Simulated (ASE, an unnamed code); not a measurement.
# Convergence of a linear-scaling basis for C(110) slab, H on the bottom face, stepped (108 atoms), part 2 of 2

Aim: test how closely localised support functions follow the reference on C(110) slab, H on the bottom face, stepped (108 atoms), and at what cost. A setting counts as converged where the r.m.s. difference of forces stays under 1 % of the r.m.s. force.

unnamed code; Kohn-Sham DFT, r2SCAN+D3(BJ), PAW (set soft_2), plane waves.

The cell: 84 C and 24 H. Beside vacuum, support functions can miss their usual error bounds without a warning. The main run has no spin polarisation. The Brillouin zone is sampled at Γ only, in a cell whose shortest periodic width is 10 Å.

So far: The structure; Plane-wave single point.

### 2. Plane-wave single point (continued)

Valence density in the cb plane at fractional x = 0.000, with atoms of C and H within 0.2 Å of it. It is the smooth field of the valence electrons, not physical close to the nuclei.

Values in e/Å³, 13 rows by 16 columns, each cell a mean:
```
0.0 0.0 0.0 0.0 0.0 0.2 0.2 0.9 0.7 0.3 0.9 0.4 0.0 0.0 0.0 0.0
0.0 0.0 0.0 0.0 0.0 0.1 0.2 0.2 0.2 0.2 0.2 0.1 0.0 0.0 0.0 0.0
0.0 0.0 0.0 0.0 0.0 0.3 1.1 0.4 0.6 1.0 0.2 0.0 0.0 0.0 0.0 0.0
0.0 0.0 0.0 0.0 0.1 1.1 1.6 1.4 1.4 1.4 1.1 0.4 0.0 0.0 0.0 0.0
0.0 0.0 0.0 0.0 0.0 0.4 0.4 1.2 1.0 0.5 1.2 0.6 0.0 0.0 0.0 0.0
0.0 0.0 0.0 0.0 0.0 0.1 0.1 0.3 0.2 0.1 0.3 0.1 0.0 0.0 0.0 0.0
0.0 0.0 0.0 0.0 0.0 0.2 0.7 0.2 0.3 0.6 0.1 0.0 0.0 0.0 0.0 0.0
0.0 0.0 0.0 0.0 0.0 0.8 1.7 0.9 1.1 1.6 0.8 0.2 0.0 0.0 0.0 0.0
0.0 0.0 0.0 0.0 0.1 0.9 0.8 1.4 1.4 0.9 1.5 0.5 0.0 0.0 0.0 0.0
0.0 0.0 0.0 0.0 0.0 0.1 0.1 0.5 0.5 0.2 0.6 0.2 0.0 0.0 0.0 0.0
0.0 0.0 0.0 0.0 0.0 0.1 0.3 0.2 0.2 0.4 0.1 0.0 0.0 0.0 0.0 0.0
0.0 0.0 0.0 0.0 0.0 0.5 1.4 0.6 0.8 1.4 0.4 0.1 0.0 0.0 0.0 0.0
0.0 0.0 0.0 0.0 0.1 1.2 1.3 1.6 1.5 1.2 1.4 0.5 0.0 0.0 0.0 0.0
```
Columns run along c (14.7 Å), rows up along b (10.7 Å). Atoms in or near the plane, at fractional coordinates: C at (0.40, 0.08), C at (0.49, 0.00), C at (0.57, 0.09), C at (0.66, 0.00), C at (0.40, 0.42), C at (0.49, 0.33), C at (0.57, 0.42), C at (0.66, 0.34), C at (0.40, 0.75), C at (0.49, 0.67), C at (0.57, 0.75), C at (0.66, 0.67), H at (0.34, 0.02), H at (0.34, 0.36) and more.

Mean Löwdin charges: C -0.02, H +0.16 e (they miss 0.70 % of the electrons, so they add up to more than the cell's charge). Charges this small depend on the projection, at times even in sign. Within 0.4 eV of the Fermi level the largest share is C p (86 % of the projected weight). The potential slopes across the vacuum by 0.43 eV/Å: the slab bears a dipole, and with periodic images along the normal there is no flat vacuum level to read.

### 3. Local order

Bonds and neighbours are counted at the geometry of the runs.

Normalised to the volume that the atoms fill. g(r), total and by pair (bins of 0.2 Å):

```tsv
r (Å)	total	C-C	C-H	H-H
1.00	0.73	0.00	2.11	0.00
1.20	0.27	0.00	0.79	0.00
1.40	0.20	0.34	0.00	0.00
1.60	2.73	4.52	0.00	0.00
1.80	0.16	0.00	0.00	3.15
2.00	0.19	0.00	0.03	3.52
2.20	0.74	0.00	2.16	0.00
2.40	0.83	1.08	0.05	3.30
2.60	2.67	3.48	1.00	4.39
2.80	0.68	0.08	1.83	0.00
3.00	1.94	3.05	0.27	0.00
3.20	0.06	0.00	0.18	0.00
3.40	0.43	0.01	1.24	0.00
3.60	0.75	1.00	0.15	1.90
3.80	0.67	1.07	0.04	0.00
4.00	0.71	0.44	1.07	1.48
4.20	0.41	0.04	1.13	0.00
4.40	1.84	2.18	0.96	3.80
4.60	0.95	1.22	0.60	0.00
4.80	0.04	0.01	0.09	0.00
5.00	0.78	0.69	0.91	0.91
5.20	0.91	1.00	0.77	0.94
5.40	0.54	0.22	1.17	0.00
5.60	0.61	0.90	0.18	0.00
5.80	0.45	0.51	0.31	0.70
6.00	0.15	0.01	0.43	0.00
6.20	0.45	0.32	0.48	1.83
6.40	0.68	0.66	0.71	0.61
```

Bonds by pair of elements; cutoffs follow the first minimum of g(r), held within bounds set by covalent radii, and pairs that aren't listed don't count as bonded:

```tsv
pair A-B	cutoff (Å)	bonds	mean length (Å)	spread (Å)	shortest (Å)	B about A	A about B
C-C	1.85	141	1.54	0.028	1.47	3.36	3.36
C-H	1.34	24	1.09	0.023	1.05	0.286	1
```

How many atoms have how many bonded neighbours:

```tsv
element	mean	1	2	3	4
C	3.64	0	6	18	60
H	1	24	0	0	0
```

Bond angles, per cent of each kind in bins of 5°:

```tsv
angle (°)	C-C-C	C-C-H
100–105	0.3	1.4
105–110	64.7	65.3
110–115	35.1	33.3
```

Bond angles (no mean is given where the spread exceeds 20°):

```tsv
angle	count	mean (°)	spread (°)
C-C-C	348	110	1.6
C-C-H	72	110	2
```

Bond length by coordination (bonds to H left out):

```tsv
element	coordination	atoms	mean bond length (Å)
C	2	6	1.54
C	3	18	1.54
C	4	60	1.54
```

With the cutoffs above, 71 % of C atoms have 4 and all H atoms have 1 bonded neighbour. The C-C-C angle averages 110° with a spread of 1.6°.

A closer look about C50, which has 3 bonded neighbours where the commonest count for C is 4: 13 atoms, nearest first, numbered in the order of the input, with positions taken from that point.

```tsv
atom	x	y	z	distance (Å)	bonds	Löwdin charge (e)	Fx	Fy	Fz (eV/Å)
C50	0.00	0.00	0.00	0.00	3	0.00	0.03	4.26	-0.48
C49	-1.24	0.84	-0.01	1.50	3	0.02	0.00	-3.59	-0.70
C47	0.00	-0.89	-1.25	1.53	4	0.05	0.21	-2.05	1.47
C5	1.28	0.88	0.00	1.55	3	0.00	-0.10	-0.61	-0.65
C46	0.01	0.00	-2.50	2.50	4	-0.12	-0.38	2.21	0.33
C41	1.28	-1.77	-1.22	2.51	4	0.05	-1.63	0.50	0.09
C48	-1.24	1.77	-1.28	2.51	4	0.05	-0.76	1.77	2.25
C82	-1.26	-1.81	-1.20	2.51	4	0.05	0.31	2.49	-0.28
C28	-2.52	-0.02	0.02	2.52	3	-0.03	-0.86	2.26	-0.51
C4	1.28	1.81	-1.23	2.53	4	0.04	-0.61	-0.74	0.58
C6	2.53	0.03	0.02	2.53	4	0.05	-1.58	0.45	1.69
C3	2.49	-0.87	-1.23	2.91	4	0.04	1.87	-0.80	-0.56
C68	0.02	2.65	-1.25	2.93	4	0.06	-0.33	-0.03	1.17
```

The column of bonds counts only the pairs C-C within 1.85 Å, C-H within 1.34 Å; other neighbours, such as metal atoms beside each other in a compound, aren't counted, and periodic images can show an atom twice.

### 4. Support functions medium

With localised support functions most steps grow linearly with size, though the diagonalisation grows faster unless the density matrix is cut; this run measures error and cost at this size.

This step: Kohn-Sham DFT, r2SCAN+D3(BJ), PAW (set soft_2), localised support functions (medium) (unnamed code).

Input file input.yaml:

```yaml
crystal:
  lattice:
    - [10.089, 0.0, 0.0]
    - [0.0, 10.701, 0.0]
    - [0.0, 0.0, 14.67336]
  atoms:
    [... the 108 atom lines of step 2 ...]
kpoints:
  mp_grid: { grid: [1, 1, 1] }
hamiltonian:
  xc: r2scan
  dispersion: d3bj
scf:
  occupations: { method: gaussian, width: 0.025 }
  eigensolver: { kind: { support_functions: { accuracy: medium } } }
  mixing: { beta: 0.4 }
  max_iter: 150
output:
  forces: true
  eigenvalues: true
```

Command:

```sh
> dft run input.yaml --threads 8 --pin off --max-ram 15872MiB --backend cpu --events-out ev --progress --plain --runs-dir out
```

Numbers of over 12 decimals in the logs are rounded to 6 here.

The program printed:

```text
Warning: scf.eigensolver.kind.support_functions: disabling space-group detection — the functions' gradient is summed over unrotated k-points, so no spatial operation reduces the k-mesh or symmetrises the density; time reversal is kept, so that k and −k are solved as one point where they differ and the mesh holds both, and exact exchange and, on two spinor components, a DFT+U term hold to it where the run has them: [...]
[...]
settings of this run that can trade accuracy for cost: scf.eigensolver.kind.support_functions [...]
[...]
Crystal: 108 atoms, lattice volume = 1584.171 Å³
Basis set: ecut = 500 eV, 40291 PW (Γ), exchange–correlation on 225×240×360 points (27 copies of the dense FFT grid, shifted against one another)
Bands: 216, of which v1, the nominal top of the filled ones, is band 180 counted from 1 (179 counted from 0)
Symmetry: 1 space group operations
k-points: 1
[...]
SCF iter   1: F=—  HF=-21460.109260 eV  |F-HF|=—  |Δ(HF+E_count)|=         —  Δρ=7.43e-2  dr2=8.75e1  dr2_τ=2.07e1  ethr=1.00e-1
[...]
SCF iter  28: F=-21465.523993 eV  HF=-21465.524029 eV  |F-HF|=3.67e-5  |Δ(HF+E_count)|=   4.37e-5  Δρ=3.13e-6  dr2=1.84e-8  dr2_τ=1.46e-7  ethr=8.85e-12
SCF 1 converged in 28 iterations: F = -21465.525203 eV  dr2 = 1.84e-8
[...]
SCF converged after 28 iterations
Stability not checked: this state was not tested for a lower state beside it, because the mixer in use, unlike msr1, does not test its closes by its own steps (another_mixer; see scf.mixing.algorithm and scf.lower_state_search)
Free energy (F): -21465.525203 eV
[...]
Internal energy: -21465.497100 eV  (E = F + TS)
E sigma→0 (E₀):  -21465.511151 eV
Entropy (-TS):   -0.028104 eV (-0.260 meV/atom)
Fermi energy:    1.279859 eV
[...]
--- Forces (eV/Å), atoms counted from 1 ---
  atom   1  C      1.42701121    -3.00825118    -0.22088959
  atom   2  C     -1.07125070     2.80162516     0.84512486
  atom   3  C      1.86867137    -0.79563024    -0.56308790
  atom   4  C     -0.60734509    -0.74020962     0.57975348
  atom   5  C     -0.10082960    -0.61473218    -0.65072359
  atom   6  C     -1.57537505     0.44974790     1.69299413
  atom   7  C      2.83588304    -3.63289556    -1.46773764
  atom   8  C      0.29078740     0.23209959     0.79426388
  atom   9  C      0.21664744     0.57277957     0.97537915
  atom  10  C     -1.11222734     0.68498457    -1.47994960
  atom  11  C      0.20846272     0.09635305    -0.57268647
  atom  12  C      0.91253029    -2.59360602     0.82164550
  atom  13  C      0.08832460     0.65729316     2.07125785
  atom  14  C      2.34958886    -4.05202179    -1.80643444
[...]
atom 107  H      0.11313780     0.50177456    -0.81613772
  atom 108  H      0.03269900     0.08387121     0.10651658
  max |Σ_I F_I| component: 5.79e-3 eV/Å
--- Band table (eV) ---
[...]
```

Run time: 3.5 min. Hardware: 8 threads of Arm Neoverse V1, shared host; peak memory 5.1 GiB.

The program notes that the band table was not solved further than the SCF left it and it switched symmetry off. Further notices: vacuum switching off with vacuum.

Keys that differ from the reference: support_functions.accuracy = "medium", scf.max_iter = 150 and scf.mixing.beta = 0.4.

Forces differ from the reference by 1.6 meV/Å r.m.s., 0.10 % of their size, well within a tolerance of 1 %; the energy by -2.2 meV/atom. It took 3.5 min and 28 cycles; the reference's time can't be set against it, since the two runs asked for unlike analyses.

### 5. What each setting buys

Each row is set against the plane-wave reference (Kohn-Sham DFT, r2SCAN+D3(BJ), PAW (set soft_2), plane waves; r.m.s. force component 1.55 eV/Å). Energies are set beside the reference only for runs with its functional, potentials and electron count. Times are for 8 threads of Arm Neoverse V1, shared host. The reference's time includes the DOS and grids, which some other runs skip.

```tsv
run	Δ force, r.m.s. (meV/Å)	share of r.m.s. force (%)	Δ energy (meV/atom)	cycles	time	host memory (GiB)
reference	-	-	-	22	46 s	3.7
support functions medium	1.56	0.101	-2.20	28	3.5 min	5.1
```

### 6. Summary of results

| Item | Value |
| --- | --- |
| free energy per atom | -198.7527 eV/atom |
| r.m.s. force component | 1.553 eV/Å |
| wall time of the 2 DFT runs | 4.3 min |

**Reading.** Against plane waves at 500 eV, the forces differ by 1.6 meV/Å (0.10 %) with support functions medium. At 108 atoms the run with support functions medium takes roughly 4.6 times the time of plane waves (whose run also made extra analyses, so the like-for-like ratio is larger), in 28 SCF cycles against 22. Differences between support functions and plane waves include what basis error the plane-wave run still has.

3 levels are partly filled by over 2 % (at Γ alone), and the list of levels jumps by 0.51 eV between -0.74 and -0.24 eV: the Fermi level sits among few, sparse states, as at a band edge, among defect levels or in a metal whose levels bunch into shells on a coarse mesh. With the cutoffs above, 71 % of C atoms have 4 and all H atoms have 1 bonded neighbour.

**Limits.** The geometry was built by rule, was displaced at random and isn't relaxed at this level: its force components are 1.6 eV/Å r.m.s. The slab bears a dipole and has periodic images along its normal, so a spurious field crosses the vacuum.

[Logs are printed without paths, hosts, clocks, repeated set-up lines and the standing remarks that a program may print on its own settings, such as how far it seeks lower states.]

[Hosts, paths, dates, database ids (printed as entryN), source tags and the programs' standing remarks are cut or masked in the printed files.]
